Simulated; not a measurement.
# In2S3 (alpha (ferroelectric) quintuple layer): band gap by G0W0 on PBE, part 2 of 2

Aim: the quasiparticle gap of In2S3 (alpha (ferroelectric) quintuple layer), starting from PBE.

PBE, then G0W0 on it, plane waves, PAW. Known limits of the many-body steps: finite bands, screening cutoff and k mesh; no spin-orbit coupling in G0W0; d shells not analysed; screening cutoff under 40 eV in some runs; crude mesh.

So far. Step 3 (The PBE band structure): Over mesh and path the gap is 1.163 eV, from k = (0.000, 0.167, 0.000) to k = Γ. The least direct gap found is 1.239 eV, at k = Γ.

In doubt: masses and optical values from hybrid runs of this build are listed as unsure (in some of the runs), which bears on the screening that GW takes from such a start.

### 4. G0W0 on the 6×6×1 mesh

G0W0 replaces the xc potential by a self-energy built once from the orbitals of the start. Levels are corrected in the window of bands that the input names, at points of the mesh.

This step: G0W0 on PBE, plane waves, PAW.

input.yaml

```yaml
crystal:
  lattice:
    - [3.9280832381, 0.0, 0.0]
    - [-1.9640416191, 3.4018198724, 0.0]
    - [0.0, 0.0, 36.0]
  atoms:
    - { symbol: S, position: [0.0, 0.0, 0.5887208904] }
    - { symbol: In, position: [0.3333333333, 0.6666666667, 0.5569093653] }
    - { symbol: S, position: [0.3333333333, 0.6666666667, 0.489955579] }
    - { symbol: In, position: [0.6666666667, 0.3333333333, 0.4447571059] }
    - { symbol: S, position: [0.0, 0.0, 0.4112791096] }
  periodic: [true, true, false]
kpoints:
  mp_grid: { grid: [6, 6, 1] }
hamiltonian:
  xc: pbe
scf:
  occupations: { method: fixed }
  convergence: { dr2_threshold: 1.0e-10 }
gw:
  n_empty_bands: 572
  ecut_chi: 65.0
  qp_bands: [v2, c2]
  qp_kpoints: band_edges
  screening: { model: contour_deformation }
```

Started as:

```console
dft run input.yaml --threads 8 --pin off --max-ram 17510MiB --backend cpu --events-out ev --progress --plain --runs-dir out
```

Numbers of over 12 decimals in the logs are rounded to 6 here.

Output:

```text
[...]
Crystal: 5 atoms, lattice volume = 481.055 Å³
Basis set: ecut = 420 eV, 9529 PW (Γ)
Bands: 27, of which v1, the nominal top of the filled ones, is band 22 counted from 1 (21 counted from 0)
Symmetry: 6 space group operations
[...]
k-points: 7 of 36 (time reversal used)
[...]
SCF iter   1: F=—  HF=-13904.572813 eV  |F-HF|=—  |Δ(HF+E_count)|=         —  Δρ=7.00e-4  dr2=7.18e-3  ethr=1.77e-3  ⟨swp⟩=7.1  Hψ=939  notcnv=0  defer=21
[...]
SCF iter  11: F=-13904.574140 eV  HF=-13904.574140 eV  |F-HF|=8.73e-11  |Δ(HF+E_count)|=  2.86e-10  Δρ=6.63e-8  dr2=9.33e-11  ethr=1.00e-12  ⟨swp⟩=18.9  Hψ=1123  notcnv=0
SCF 1 converged in 11 iterations: F = -13904.574140 eV  dr2 = 9.33e-11
[...]
G₀W₀ screening: q 1/7
[... further progress lines ...]
SCF converged after 11 iterations
Free energy (F): -13904.574140 eV
[...]
Internal energy: -13904.574140 eV  (E = F + TS)
E sigma→0 (E₀):  -13904.574140 eV
Fermi energy:    -6.335287 eV
[...]
--- Band table (eV; the first three rows and the last of 7) ---
  k-point 0: bands = [... 18 lower, -6.7152, -6.7152, -6.4116, -6.4116, -5.1724, -3.7083, -2.0898 (-2.0898°), -1.1166, ... 1 higher]
  k-point 1: bands = [... 18 lower, -7.2446, -7.1597, -6.7779, -6.3353, -4.3411, -3.0722, -2.0055 (-2.0055°), -1.2303, ... 1 higher]
  k-point 2: bands = [... 18 lower, -7.8755, -7.7443, -6.8060, -6.4055, -4.0617, -3.4859, -2.6836, -0.9171, ... 1 higher]
  k-point 6: bands = [... 18 lower, -8.3576, -8.2989, -7.6718, -6.4845, -3.4069, -3.2731, -1.8683, -0.9536, ... 1 higher]
  ° read free of the cell's end (the report's vacuum.weakly_bound_levels)
--- G₀W₀: contour deformation, 6 samples at zero and on the imaginary axis and 2 off it, 36 q-points, 572 empty bands' worth ---
  eigenvalues of the whole cell's RPA ε∞ on this k-mesh (on a slab, of 1 + 4πα/V) = 1.2104, 2.5155, 2.5155; static W/v taken at q = 0 is 0.563097
  gw.qp_kpoints: band_edges: 7 of 7 stored k-points solved, in 1 pass; an edge of the gap read off the rows below is read off those points alone
    ik  band        ε_KS         Σx   Σc(E_QP)       V_xc       Z   E_QP_lin       E_QP  E_QP is
     0    21     -6.4116   -18.6036     2.1187   -15.9678  0.7271    -6.9370    -6.9287  root
     0    22     -6.4116   -18.6036     2.1187   -15.9678  0.7271    -6.9370    -6.9287  root
     0    23     -5.1724   -10.1084    -2.8175   -13.5600  0.7713    -4.5301    -4.5383  root
     0    24     -3.7083   -10.0135    -3.3036   -14.0154  0.7729    -2.9986    -3.0101  root
     1    21     -6.7779   -17.5937     2.3765   -14.6386  0.7132    -7.3706    -7.3565  root
     1    22     -6.3353   -18.4428     2.1317   -15.7883  0.7300    -6.8660    -6.8580  root
     1    23     -4.3411   -10.5877    -3.1320   -14.4803  0.7618    -3.5655    -3.5805  root
     1    24     -3.0722   -10.4096    -3.4991   -14.6863  0.7585    -2.2752    -2.2945  root
     2    21     -6.8060   -17.5079     2.4311   -14.4948  0.7053    -7.4041    -7.3879  root
     2    22     -6.4055   -18.3879     2.1787   -15.6652  0.7297    -6.9585    -6.9495  root
     2    23     -4.0617    -9.6867    -3.3645   -13.8174  0.7678    -3.2795    -3.2955  root
     2    24     -3.4859    -9.5292    -3.4428   -13.7026  0.7651    -2.7401    -2.7552  root
     3    21     -6.7879   -17.4590     2.4456   -14.4284  0.7036    -7.3894    -7.3729  root
     3    22     -6.4608   -18.3801     2.2056   -15.6195  0.7292    -7.0254    -7.0158  root
     3    23     -4.2470    -9.3547    -3.2831   -13.3518  0.7723    -3.5204    -3.5330  root
     3    24     -3.7981    -9.6274    -3.3351   -13.6976  0.7691    -3.0490    -3.0630  root
     4    21     -6.9315   -17.8809     2.1943   -15.1292  0.7213    -7.5018    -7.4888  root
     4    22     -6.6221   -17.6761     2.3617   -14.7269  0.7164    -7.2230    -7.2097  root
     4    23     -3.7057   -10.9151    -3.4560   -15.2404  0.7532    -2.8125    -2.8365  root
     4    24     -3.0154    -9.9069    -3.5498   -14.2192  0.7557    -2.2335    -2.2530  root
     5    21     -7.1866   -17.7066     2.2821   -14.8429  0.7149    -7.7815    -7.7683  root
     5    22     -6.5422   -17.7078     2.3840   -14.7379  0.7140    -7.1416    -7.1281  root
     5    23     -3.6198   -10.3083    -3.4568   -14.5968  0.7599    -2.7671    -2.7881  root
     5    24     -3.3843    -9.5928    -3.4196   -13.7563  0.7620    -2.6242    -2.6405  root
     6    21     -7.6718   -17.7181     2.2577   -14.8820  0.7162    -8.2670    -8.2501  root
     6    22     -6.4845   -17.7127     2.4178   -14.7092  0.7120    -7.0838    -7.0702  root
     6    23     -3.4069    -8.8273    -3.3706   -12.8606  0.7679    -2.7324    -2.7443  root
     6    24     -3.2731   -10.5175    -3.6821   -15.1146  0.7536    -2.3284    -2.3581  root
```

Run time: 2.8 min. Hardware: 8 threads of Intel Xeon 6975P-C (Granite Rapids), shared host; peak memory 13 GiB.

Numbers from this step:

| Property | Result |
| --- | --- |
| bands summed | 594 |
| plane waves in the screening matrix | 605 |
| q-points in the mesh | 36 |
| G0W0 gap over the corrected points | 2.320 eV |
| k of the valence top | 0, 0.1667, 0 |
| k of the conduction bottom | 0, 0, 0 |
| starting gap on the mesh | 1.163 eV |
| Z at the valence top | 0.7300 |
| Z at the conduction bottom | 0.7713 |
| least direct G0W0 gap over the corrected points | 2.390 eV |

Over all 7 irreducible mesh points the G0W0 gap is 2.320 eV, from k = (0.000, 0.167, 0.000) to k = Γ. The PBE gap of this run on the mesh is 1.163 eV. The two states that bound the G0W0 gap lie that far apart at the start, so the correction of the gap is 2.320 − 1.163 = +1.157 eV.

Labels follow the order of the start: v1 is the top filled band, c1 the lowest empty one; levels that stay degenerate share a row, the window can cut a multiplet, doubted levels are not marked in this list, bands outside the window were not corrected, and the list may be a part of the corrected levels. Levels before and after the correction, in eV, zero at the valence-band top of each column:

```csv
,conduction bottom,valence top
Kohn-Sham,1.16,0.00
G0W0,2.32,0.00
```

```
                    level  occupation  energy (eV)
Kohn-Sham         Γ v2-v1           2       -0.076
Kohn-Sham            Γ c1           0        1.163
Kohn-Sham            Γ c2           0        2.627
Kohn-Sham  (0 0.167 0) v2           2       -0.443
Kohn-Sham  (0 0.167 0) v1           2        0.000
Kohn-Sham  (0 0.167 0) c1           0        1.994
Kohn-Sham  (0 0.167 0) c2           0        3.263
     G0W0         Γ v2-v1           2       -0.071
     G0W0            Γ c1           0        2.320
     G0W0            Γ c2           0        3.848
     G0W0  (0 0.167 0) v2           2       -0.498
     G0W0  (0 0.167 0) v1           2        0.000
     G0W0  (0 0.167 0) c1           0        3.278
     G0W0  (0 0.167 0) c2           0        4.563
```

The parts of the quasiparticle energy for the two states that bound the G0W0 gap, in eV on the run's own scale (QP = start + Σx + Σc − Vxc, with Σc at the quasiparticle energy):

| edge | k | band | start | Σx | Σc | Vxc | Z | QP |
| --- | --- | --- | --- | --- | --- | --- | --- | --- |
| valence top | (0.000, 0.167, 0.000) | 22 | −6.335 | −18.443 | 2.132 | −15.788 | 0.730 | −6.858 |
| conduction bottom | Γ | 23 | −5.172 | −10.108 | −2.817 | −13.560 | 0.771 | −4.538 |

### 5. Spin-orbit coupling in PBE

This run has two-component orbitals with spin-orbit coupling.

This step: DFT, PBE with spin-orbit coupling, plane waves, PAW.

input.yaml, the sections that differ from step 4:

```yaml
kpoints:
  mp_grid: { grid: [6, 6, 1] }
  band_path:
    path:
      - [0, 0, 0]
      - [0.5, 0, 0]
      - [0.3333333333333, 0.3333333333333, 0]
      - [0, 0, 0]
    npoints: 10
scf:
  occupations: { method: fermi_dirac, width: 0.02 }
  n_extra_bands: 10
magnetization:
  noncollinear: true
  spin_orbit: true
output:
  eigenvalues: true
  forces: true
  stress: true
  write_density: true
  write_potential: true
  elf: true
  volumetric_format: npy
# crystal, hamiltonian: as in step 4
# gw: removed
```

Output:

```text
[...]
non-collinear run that drives no moment, with spin-orbit: no starting moment large enough to seed its density (crystal.atoms[].spin), no starting occupations that ask for one, no magnetisation constraint and no magnetic field, so the semilocal B_xc is pinned to zero
Crystal: 5 atoms, lattice volume = 481.055 Å³
Basis set: ecut = 420 eV, 9529 PW (Γ), exchange–correlation on 54×54×486 points (8 copies of the dense FFT grid, shifted against one another)
Bands: 54, of which v1, the nominal top of the filled ones, is band 44 counted from 1 (43 counted from 0)
Symmetry: 6 space group operations + 6 with time reversal
[...]
k-points: 7 of 36 (time reversal used)
Projection manifold: j_resolved (fully-relativistic pseudo-atomic orbitals)
[...]
SCF iter   1: F=—  HF=-13909.734331 eV  |F-HF|=—  |Δ(HF+E_count)|=         —  Δρ=2.14e-2  dr2=4.85e0  dr2_m=0.00e0 (ungated)  ethr=3.10e-3  |M|=0.00e0 ∫|m|=0.00e0 μB  |m|>n=0.0e0 m-floor=0.0e0 τ_xc=0.0e0  β_m=0.30  ⟨swp⟩=13.9  Hψ=2552  notcnv=0
[...]
spin=Noncollinear: Resta preconditioning applied to the charge; magnetization (m_x, m_y, m_z) channels mix plain (no charge-response kernel on spin).
SCF iter   2: F=—  HF=-13908.635663 eV  |F-HF|=—  |Δ(HF+E_count)|=    1.10e0  Δρ=1.21e-2  dr2=1.02e0  dr2_m=0.00e0 (ungated)  ethr=3.10e-3  |M|=0.00e0 ∫|m|=0.00e0 μB  |m|>n=0.0e0 m-floor=0.0e0 τ_xc=0.0e0  β_m=0.37  ⟨swp⟩=4.7  Hψ=883  notcnv=0  defer=30
[...]
SCF iter  10: F=-13908.427140 eV  HF=-13908.427140 eV  |F-HF|=1.08e-9  |Δ(HF+E_count)|=   2.87e-7  Δρ=2.33e-6  dr2=5.13e-8  dr2_m=0.00e0 (ungated)  ethr=2.27e-10  |M|=0.00e0 ∫|m|=0.00e0 μB  |m|>n=0.0e0 m-floor=0.0e0 τ_xc=0.0e0  ⟨swp⟩=29.6  Hψ=4926  notcnv=0
SCF 1 converged in 10 iterations: F = -13908.427140 eV  dr2 = 5.13e-8
[...]
SCF converged after 10 iterations
Magnetization: |M| = 0.0000 μB,  M = (+0.0000, +0.0000, +0.0000) μB
Absolute magnetization: 0.0000 μB (∫|m|)
  site 0: m = (+0.0000, +0.0000, +0.0000) μB, |m| = 0.0000 μB  (R = 1.05 Å)
  site 1: m = (+0.0000, +0.0000, +0.0000) μB, |m| = 0.0000 μB  (R = 0.99 Å)
  site 2: m = (+0.0000, +0.0000, +0.0000) μB, |m| = 0.0000 μB  (R = 0.99 Å)
  site 3: m = (+0.0000, +0.0000, +0.0000) μB, |m| = 0.0000 μB  (R = 1.06 Å)
  site 4: m = (+0.0000, +0.0000, +0.0000) μB, |m| = 0.0000 μB  (R = 1.06 Å)
Free energy (F): -13908.427140 eV
[...]
Internal energy: -13908.427140 eV  (E = F + TS)
E sigma→0 (E₀):  -13908.427140 eV
Fermi energy:    -5.733312 eV
[...]
--- Forces (eV/Å), atoms counted from 1 ---
  atom   1  S     -0.00000000    -0.00000000    -0.00594631
  atom   2  In     0.00000000     0.00000000     0.00116187
  atom   3  S     -0.00000000    -0.00000000    -0.00036446
  atom   4  In    -0.00000000    -0.00000000    -0.00231812
  atom   5  S      0.00000000     0.00000000     0.00747039
  max |Σ_I F_I| component: 3.38e-6 eV/Å
--- 2D stress c σ (N/m, compression-positive) ---
       -0.010681       0.000000       0.000000
        0.000000      -0.010681       0.000000
        0.000000       0.000000       0.000000
  P = ½ c Tr σ = -0.0107 N/m
--- Band table (eV; the first three rows and the last of 7) ---
  k-point 0: bands = [... 40 lower, -6.4370, -6.4370, -6.3835, -6.3835, -5.1704, -5.1704, -3.7085, -3.7085, ... 6 higher]
  k-point 1: bands = [... 40 lower, -6.7885, -6.7621, -6.3337, -6.3321, -4.3400, -4.3372, -3.0901, -3.0558, ... 6 higher]
  k-point 2: bands = [... 40 lower, -6.8115, -6.7999, -6.4037, -6.4027, -4.0662, -4.0546, -3.4903, -3.4776, ... 6 higher]
  k-point 6: bands = [... 40 lower, -7.6718, -7.6691, -6.4885, -6.4791, -3.4286, -3.3867, -3.2783, -3.2587, ... 6 higher]
  ° read free of the cell's end (the report's vacuum.weakly_bound_levels)
```

It took 22 s on 8 threads; peak memory 3.1 GiB.

Numbers from this step:

- filled bands: 44
- gap: 1.162 eV
- valence top at: k = (0.000, 0.167, 0.000)
- conduction bottom at: Γ
- least direct gap: 1.213 eV
- cell height: 36 Å
- thickness between outer atoms: 6.388 Å
- ionisation potential (top face): 5.625 eV
- electron affinity (top face): 4.463 eV

Over mesh and path the gap is 1.162 eV, from k = (0.000, 0.167, 0.000) to k = Γ. The least direct gap found is 1.213 eV, at k = Γ. PBE+SOC against PBE: 1.162 − 1.163 = −0.001 eV, with the same mesh, set of files (read in its fully relativistic form for the spin-orbit run) and cutoff, and both edges at the same k points.

### 6. The runs together

Each gap is the least one over the points named; times are wall times on shared hosts, not benchmarks. A G0W0 time includes the run's own self-consistent start. Rows marked * are further runs, not shown as steps, whose inputs differ from the G0W0 step on the same start in the columns given; solver thresholds can differ too.

```
    level   mesh       files, cutoff  bands summed, screening                         points  gap (eV)            valence top  conduction bottom  least direct gap (eV)     time
      PBE  6×6×1  soft_2 PAW, 420 eV                        -                  mesh and path     1.163  (0.000, 0.167, 0.000)                  Γ                  1.239    2.8 s
  PBE+SOC  6×6×1  soft_2 PAW, 420 eV                        -                  mesh and path     1.162  (0.000, 0.167, 0.000)                  Γ                  1.213     22 s
G0W0@PBE*  6×6×1  soft_2 PAW, 420 eV             116, 19.5 eV  all 7 irreducible mesh points     2.379  (0.000, 0.167, 0.000)                  Γ                  2.455     17 s
G0W0@PBE*  6×6×1  soft_2 PAW, 420 eV               288, 39 eV  all 7 irreducible mesh points     2.292  (0.000, 0.167, 0.000)                  Γ                  2.367     74 s
 G0W0@PBE  6×6×1  soft_2 PAW, 420 eV               594, 65 eV  all 7 irreducible mesh points     2.320  (0.000, 0.167, 0.000)                  Γ                  2.390  2.8 min
G0W0@PBE*  6×6×1  soft_2 PAW, 420 eV            1073, 97.5 eV  all 7 irreducible mesh points     2.353  (0.000, 0.167, 0.000)                  Γ                  2.420   14 min
G0W0@PBE*  3×3×1  soft_2 PAW, 420 eV               288, 39 eV  all 3 irreducible mesh points     2.025  (0.000, 0.333, 0.000)                  Γ                  2.039     15 s
```

### 7. What came out

| Item | Value |
| --- | --- |
| PBE gap over mesh and path | 1.163 eV, from k = (0.000, 0.167, 0.000) to k = Γ |
| G0W0@PBE gap over all 7 irreducible mesh points | 2.320 eV, from k = (0.000, 0.167, 0.000) to k = Γ |
| PBE+SOC gap over mesh and path | 1.162 eV |
| GW settings | 6×6×1 mesh, 572 empty bands, screening to 65 eV |
| known limits | finite bands, screening cutoff and k mesh; no spin-orbit coupling in G0W0; d shells not analysed; screening cutoff under 40 eV in some runs; crude mesh |

What this shows: Over all 7 irreducible mesh points the G0W0 gap is 2.320 eV, from k = (0.000, 0.167, 0.000) to k = Γ. The PBE gap of this run on the mesh is 1.163 eV. The two states that bound the G0W0 gap lie that far apart at the start, so the correction of the gap is 2.320 − 1.163 = +1.157 eV. The valence state moves by −6.858 − (−6.335) = −0.523 eV and the conduction state by −4.538 − (−5.172) = +0.634 eV, on the run's own scale; with 116 bands the edge states move by −0.120 and +1.096 eV, so the split between the edges depends on the bands and cutoff. Both edges that PBE shows over mesh and path lie at k points where levels were corrected. Levels at other points were not corrected, so a lower G0W0 gap elsewhere in the zone is not ruled out. From 116 bands and 19.5 eV to 1073 bands and 97.5 eV the gap moves by 2.353 − 2.379 = −0.026 eV (rung by rung 2.379, 2.292, 2.320, 2.353 eV); bands and screening cutoff rise together, so their parts are not told apart. A line in one over the bands through the two highest rungs gives 2.353 + (2.353 − 2.320) × 594 / (1073 − 594) = 2.394 eV, and through the pair below 2.320 + (2.320 − 2.292) × 288 / (594 − 288) = 2.346 eV. The two differ by 0.048 eV, not under the 0.030 eV asked, so the law does not hold well over these rungs and the limit is not known. With the 3×3×1 mesh in place of the 6×6×1 mesh and all else as in the G0W0@PBE row with 288 bands, the gap differs by 2.025 − 2.292 = −0.267 eV, and that of the start by 1.227 − 1.163 = +0.064 eV; an edge lies at another k point, so this need not be the shift of one pair of states. G0W0 on other starts in this series, not shown as steps and not all at these settings: 2.734 eV on HSE06 (6×6×1, soft_2 PAW, 288 bands, 39 eV). PBE+SOC against PBE: 1.162 − 1.163 = −0.001 eV, with the same mesh, set of files (read in its fully relativistic form for the spin-orbit run) and cutoff, and both edges at the same k points. What spin-orbit coupling does to the G0W0 levels was not computed, so no sum with the G0W0 gap is formed. The G0W0 runs are scalar-relativistic. One-shot GW is known to converge slowly in bands for compounds with shallow d shells. The cell holds In; the filling of the d shell and its place against the gap were not analysed here. G0W0 is shown with one set of atomic data (soft_2 PAW), so the error from the files is not known here. A screening cutoff under 40 eV is crude: G0W0@PBE with 116 bands at 19.5 eV and G0W0@PBE with 288 bands at 39 eV. The 3×3×1 mesh is crude for this cell: the images of its supercell lie only 12 Å apart.

[Paths, hosts, dates, memory and timing lines, banners, echoed tables and standing remarks are left out of the program output.]

[Logs are printed without paths, hosts, clocks, repeated set-up lines and the standing remarks that a program may print on its own settings, such as how far it seeks lower states.]

[Runs of the session that timed out or met a known fault of the program may be left out.]

[Cells called generated may have been cut or substituted from an entry of the Crystallography Open Database or the Materials Project.]

[Hosts, paths, dates, database ids (printed as entryN), source tags and the programs' standing remarks are cut or masked in the printed files.]
